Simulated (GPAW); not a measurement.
# Co2 Os7 Co2 0001: parallel and opposed starts

Wanted: the moments of Co2 Os7 Co2 0001 and the energy of each order that was tried.

Program: GPAW 26.7.0. Level of theory: PBE; plane waves with GPAW's PAW setups, scalar-relativistic. Results are calculated unless marked as measured.

### 1. Set-up

The cell holds 11 atoms: 4 Co and 7 Os. Its edges and angles: a = 2.734 Å, b = 2.734 Å, c = 32.283 Å, α = 90.0°, β = 90.0°, γ = 120.0°. ideal sites on the substrate's mesh, layer spacings from atomic volumes, unrelaxed, 12 A of vacuum. Vacuum lies along c.

### 2. Order 1, typed as ferro ++++

Parallel moments need no larger cell; this start tests for a ferromagnetic state only.

Input file order1.py:

```python
import json
import numpy as np
from ase import Atoms
from ase.parallel import paropen, parprint
from gpaw import GPAW

atoms = Atoms(['Co', 'Co', 'Os', 'Os', 'Os', 'Os', 'Os', 'Os', 'Os', 'Co', 'Co'],
    cell=[[2.734, 0.0, 0.0],
         [-1.367, 2.367713, 0.0],
         [0.0, 0.0, 32.283228]],
    scaled_positions=[[0.0, 0.0, 0.185855],
         [0.333333, 0.666667, 0.23897],
         [0.0, 0.0, 0.299024],
         [0.333333, 0.666667, 0.366016],
         [0.0, 0.0, 0.433008],
         [0.333333, 0.666667, 0.5],
         [0.0, 0.0, 0.566992],
         [0.333333, 0.666667, 0.633984],
         [0.0, 0.0, 0.700976],
         [0.333333, 0.666667, 0.76103],
         [0.0, 0.0, 0.814145]],
    pbc=True,
    magmoms=[1.8, 1.8, 0.0, 0.0, 0.0, 0.0, 0.0, 0.0, 0.0, 1.8, 1.8])
atoms.calc = GPAW(mode={'name': 'pw', 'ecut': 450},
    xc='PBE',
    kpts={'size': (20, 20, 1), 'gamma': True},
    occupations={'name': 'fermi-dirac', 'width': 0.05},
    convergence={'density': 1e-05, 'energy': 1e-05},
    maxiter=200,
    mixer={'name': 'pulay', 'beta': 0.03, 'nmaxold': 8, 'weight': 100},
    symmetry={'tolerance': 1e-4},
    txt='order1.txt')
e = atoms.get_potential_energy(force_consistent=True)
res = {'free_energy': e, 'energy_sigma0': atoms.get_potential_energy(), 'fermi_energy': atoms.calc.get_fermi_level()}
res['moments'] = atoms.get_magnetic_moments().tolist()
res['total'] = atoms.get_magnetic_moment()
parprint('site moments (muB):', np.round(res['moments'], 3))
parprint(f"total moment: {res['total']:.3f} muB")
parprint(f'free energy: {e:.6f} eV')
atoms.calc.write('order1.gpw')
with paropen('results.json', 'w') as f:
    json.dump(res, f)
```

Run with:

```bash
> OMP_NUM_THREADS=1 mpirun -n 4 gpaw python order1.py > order1.log
```

Numbers of over 12 decimals in the logs are rounded to 6 here.

The log of the run:

```text
site moments (muB): [ 1.854  1.39  -0.041 -0.028  0.016 -0.013  0.016 -0.028 -0.041  1.39
  1.854]
total moment: 6.240 muB
free energy: -107.882104 eV

--- order1.txt ---
Input parameters:
  mode=PW(ecut=450),
  convergence={'density': 1e-05, 'energy': 1e-05},
  kpts=MonkhorstPack(size=(20, 20, 1), gamma=True),
  maxiter=200,
  mixer=Pulay(name='pulay', nmaxold=8, beta=0.03, weight=100, sigma=0.015, g_ss=None),
  occupations=Occupations(name='fermi-dirac', width=0.05),
  symmetry=Symmetry(tolerance=0.0001),
  xc=XC(name='PBE')

Diagonalizing LCAO Hamiltonian
Converting LCAO to pw mode

       Co

        Co

       Os

        Os

       Os

        Os

       Os
        Os

       Os
        Co

       Co

Atoms  # Å, Bohr magnetons
|    | symbol |         x |        y |         z |    initial magnetic moments |
|----|--------|-----------|----------|-----------|-----------------------------|
|  0 |     Co |  0.000000 | 0.000000 |  5.999999 | ( 0.0000,  0.0000,  1.8000) |
|  1 |     Co | -0.000001 | 1.578476 |  7.714723 | ( 0.0000,  0.0000,  1.8000) |
|  2 |     Os |  0.000000 | 0.000000 |  9.653460 | ( 0.0000,  0.0000,  0.0000) |
|  3 |     Os | -0.000001 | 1.578476 | 11.816178 | ( 0.0000,  0.0000,  0.0000) |
|  4 |     Os |  0.000000 | 0.000000 | 13.978896 | ( 0.0000,  0.0000,  0.0000) |
|  5 |     Os | -0.000001 | 1.578476 | 16.141614 | ( 0.0000,  0.0000,  0.0000) |
|  6 |     Os |  0.000000 | 0.000000 | 18.304332 | ( 0.0000,  0.0000,  0.0000) |
|  7 |     Os | -0.000001 | 1.578476 | 20.467050 | ( 0.0000,  0.0000,  0.0000) |
|  8 |     Os |  0.000000 | 0.000000 | 22.629768 | ( 0.0000,  0.0000,  0.0000) |
|  9 |     Co | -0.000001 | 1.578476 | 24.568505 | ( 0.0000,  0.0000,  1.8000) |
| 10 |     Co |  0.000000 | 0.000000 | 26.283229 | ( 0.0000,  0.0000,  1.8000) |

Unit cell  # Å
| periodic |         x |        y |         z |   lengths |     angles |
|----------|-----------|----------|-----------|-----------|------------|
|      yes |  2.734000 | 0.000000 |  0.000000 |  2.734000 |  90.000000 |
|      yes | -1.367000 | 2.367713 |  0.000000 |  2.734000 |  90.000000 |
|      yes |  0.000000 | 0.000000 | 32.283228 | 32.283228 | 120.000005 |

Number of symmetries: 12

BZ-sampling:
  Number of BZ points: 400
  Number of IBZ points: 44

  Monkhorst-Pack size: [20, 20, 1]
  Monkhorst-Pack shift: [0.025, 0.025, 0.0]

K-points  # in reciprocal-cell coordinates
|     |                                coordinates |     weight |
|-----|--------------------------------------------|------------|
|   0 | ( -0.00000000,  -0.00000000,   0.00000000) | 0.00250000 |
|   1 | (  0.05000000,  -0.00000000,   0.00000000) | 0.01500000 |
|   2 | (  0.10000000,  -0.05000000,   0.00000000) | 0.01500000 |
|   3 | (  0.10000000,  -0.00000000,   0.00000000) | 0.01500000 |
|   4 | (  0.15000000,  -0.05000000,   0.00000000) | 0.03000000 |
|   5 | (  0.15000000,  -0.00000000,   0.00000000) | 0.01500000 |
|   6 | (  0.20000000,  -0.10000000,   0.00000000) | 0.01500000 |
|   7 | (  0.20000000,  -0.05000000,   0.00000000) | 0.03000000 |
|   8 | (  0.20000000,  -0.00000000,   0.00000000) | 0.01500000 |
|   9 | (  0.25000000,  -0.10000000,   0.00000000) | 0.03000000 |
| ... |                                            |            |
|  43 | (  0.50000000,   0.50000000,   0.00000000) | 0.00750000 |

Plane wave coefficients: 4569
Cutoff: 450.000000 eV

Spin-components: 2 (collinear spins)
Bands:           89
Projectors:      66
Spin-degeneracy: 1
Datatype:        complex128

Parallelization:
  kpt:    4
  domain: 1
  band:   1

Density:
  Valence electrons: 134.0
  Components: 2
  Grid points: [ 14  14 160]
  Charge: 0.0  # |e|

Potential:
  Grid points: [ 14  14 160]

species:
  Co:
    name:    Cobalt
    Z:       27.0
    valence: 9
    core:    18
    charge:  0.0  # [|e|]
    compensation charges:
      type: gauss
      rc: 0.32  # [Å]
      lmax: 2
    cutoffs:
      filter: 1.87  # [Å]
      core: 2.55  # [Å]
    projectors
    | kind |    occ | energy [eV] | rcut [Å] |
    |------|--------|-------------|----------|
    |   4s |  2.000 |      -5.469 |    1.005 |
    |   4p |  0.000 |      -1.277 |    1.058 |
    |   3d |  7.000 |      -8.205 |    1.005 |
    |    s |        |      21.742 |    1.005 |
    |    p |        |      25.934 |    1.058 |
    |    d |        |      19.007 |    1.005 |

    Using partial waves for Co as LCAO basis

  Os:
    name:    Osmium
    Z:       76.0
    valence: 14
    core:    62
    charge:  0.0  # [|e|]
    compensation charges:
      type: gauss
      rc: 0.39  # [Å]
      lmax: 2
    cutoffs:
      filter: 2.36  # [Å]
      core: 2.55  # [Å]
    projectors
    | kind |    occ | energy [eV] | rcut [Å] |
    |------|--------|-------------|----------|
    |   6s |  2.000 |      -6.125 |    1.349 |
    |   5p |  6.000 |     -50.878 |    1.397 |
    |   6p |  0.000 |      -1.276 |    1.397 |
    |   5d |  6.000 |      -6.274 |    1.244 |
    |    s |        |      21.086 |    1.349 |
    |    d |        |      20.938 |    1.244 |

    Using partial waves for Os as LCAO basis

Reference energy: -3434078.538893  # eV

eigensolver:
  PPCG
  Converge bands: occupied
  niter=2

density mixing:
  Pulay-Mixer
  Linear mixing parameters: 0.03
  Old densities: 8
  Fourier metric: weight=100, sigma=0.015

occupation numbers:
  Fermi-Dirac:
    width: 0.0500  # eV

poisson solver:
  ecut: 3600.000000  # eV

xc functional:
  name: PBE with 2 nearest neighbor stencil

convergence criteria:
- Maximum integral of absolute [dens]ity change: 1e-05 electrons / valence electron
- Maximum [total energy] change in last 3 cyles: 1e-05 eV / valence electron
- Maximum integral of absolute [eigenst]ate change: 4e-08 eV^2 / valence electron
maximum number of iterations: 200

SCF iterations
|iter     |      energy | eigst |  dens |  magmom |
|---------|-------------|-------|-------|---------|
|iter:   1|       0s | -127.704269 | +0.54 |       |  +7.2065|
|iter:   2|      19s | -334.702439 | +0.84 | -0.72 |  +7.0170|
|iter:   3|      38s | -111.048969 | -0.02 | -0.40 |  +6.9985|
|iter:   4|      57s | -110.175946 | -1.13 | -1.15 |  +6.9905|
|iter:   5|      76s | -109.386242 | -1.84 | -1.18 |  +6.9496|
|iter:   6|      95s | -108.310575 | -1.54 | -1.21 |  +6.8125|
|iter:   7|     114s | -108.935984 | -1.77 | -1.32 |  +6.7513|
|iter:   8|     133s | -107.893392 | -1.74 | -1.31 |  +6.6491|
|iter:   9|     150s | -107.836324 | -2.56 | -1.49 |  +6.6339|
|iter:  10|     169s | -107.699178 | -1.80 | -1.51 |  +6.4677|
[... 43 iterations left out ...]
|iter:  54|     842s | -107.847262c| -8.89c| -4.74 |  +6.2403|
|iter:  55|     850s | -107.847262c| -8.06c| -4.74 |  +6.2404|
|iter:  56|     859s | -107.847262c| -8.45c| -4.78 |  +6.2404|
|iter:  57|     868s | -107.847262c| -8.08c| -4.77 |  +6.2404|
|iter:  58|     877s | -107.847262c| -8.73c| -4.75 |  +6.2404|
|iter:  59|     886s | -107.847262c| -8.81c| -4.76 |  +6.2404|
|iter:  60|     895s | -107.847262c| -8.31c| -4.79 |  +6.2404|
|iter:  61|     904s | -107.847261c| -8.52c| -4.87 |  +6.2403|
|iter:  62|     913s | -107.847261c| -8.07c| -4.92 |  +6.2403|
|iter:  63|     922s | -107.847261c| -8.36c| -5.08c|  +6.2402|

Converged in 63 steps
Energy contributions relative to reference atoms: (reference = -3434078.538893)

Energy contributions:
  Kinetic:          63.623870
  Coulomb:         -63.089123
  Zero:             -0.487721
  External:          0.000000
  Xc:             -107.859445
  Entropy:          -0.069685
  Spinorbit:         0.000000
  ----------------------------
  Free energy:    -107.882104
  Extrapolated:   -107.847261

dipole moment: (-42.004973, -37.874299, -0.000072)  # |e|*Ang

Total magnetic moment: (0.000000, 0.000000, 6.240218)

Local magnetic moments
|        x |        y |         z |
|----------|----------|-----------|
| 0.000000 | 0.000000 |  1.854214 |  # Co   0
| 0.000000 | 0.000000 |  1.389718 |  # Co   1
| 0.000000 | 0.000000 | -0.040664 |  # Os   2
| 0.000000 | 0.000000 | -0.028006 |  # Os   3
| 0.000000 | 0.000000 |  0.015510 |  # Os   4
| 0.000000 | 0.000000 | -0.012669 |  # Os   5
| 0.000000 | 0.000000 |  0.015510 |  # Os   6
| 0.000000 | 0.000000 | -0.028006 |  # Os   7
| 0.000000 | 0.000000 | -0.040664 |  # Os   8
| 0.000000 | 0.000000 |  1.389718 |  # Co   9
| 0.000000 | 0.000000 |  1.854214 |  # Co  10

Fermi level: 8.270
Eigenvalues  # (at kpt = [-0.000, -0.000, 0.000])
| band index |      eig [eV] | occ [0-1] |      eig [eV] | occ [0-1] |
|------------|---------------|-----------|---------------|-----------|
|          0 |       -38.426 |     1.000 |       -38.427 |     1.000 |
|        ... |               |           |               |           |
|         65 |         6.478 |     1.000 |         7.801 |     1.000 |
|         66 |         6.758 |     1.000 |         8.025 |     0.993 |
|         67 |         7.026 |     1.000 |         8.025 |     0.993 |
|         68 |         7.026 |     1.000 |         8.048 |     0.988 |
|         69 |         7.322 |     1.000 |         8.050 |     0.988 |
|         70 |         7.322 |     1.000 |         8.331 |     0.228 |
|         71 |         7.467 |     1.000 |         8.331 |     0.228 |
|         72 |         7.467 |     1.000 |         8.732 |     0.000 |
|         73 |         7.632 |     1.000 |         8.732 |     0.000 |
|         74 |         7.891 |     0.999 |         9.017 |     0.000 |
|         75 |         7.891 |     0.999 |         9.017 |     0.000 |
|         76 |         8.564 |     0.003 |         9.108 |     0.000 |
|         77 |         8.564 |     0.003 |         9.108 |     0.000 |
|         78 |         9.196 |     0.000 |         9.385 |     0.000 |
|         79 |         9.196 |     0.000 |         9.385 |     0.000 |
|         80 |         9.249 |     0.000 |         9.387 |     0.000 |
|        ... |               |           |               |           |
|         88 |        12.439 |     0.000 |        12.445 |     0.000 |

No gap
No difference between direct/indirect transitions
```

Elapsed: 16 min, on 4 MPI ranks of Arm Neoverse V1, shared host; peak memory 1.6 GiB; 64 min of CPU time.

Spin moment in the augmentation sphere by atom:

```
atom  spin moment in the augmentation sphere (μB)
 Co1                                         1.85
 Co2                                         1.39
 Os3                                        -0.04
 Os4                                        -0.03
 Os5                                         0.02
 Os6                                        -0.01
 Os7                                         0.02
 Os8                                        -0.03
 Os9                                        -0.04
Co10                                         1.39
Co11                                         1.85
```

This step gave:

| Property | Result |
| --- | --- |
| magnetization | 6.240 μB |
| final state | ferromagnetic |

After 63 cycles the largest moment stands at 1.85 μB.

(Continued in part 2 of 2.)

[Logs and program files are shortened in this print: banners, set-up blocks, solver, clock and traceback lines can be left out without a mark of their own.]

[Logs are printed without paths, hosts, clocks, repeated set-up lines and the standing remarks that a program may print on its own settings, such as how far it seeks lower states.]

[Hosts, paths, dates, database ids (printed as entryN), source tags and the programs' standing remarks are cut or masked in the printed files.]

[Where a cell is said to come from a database of computed structures, the database is the Materials Project.]
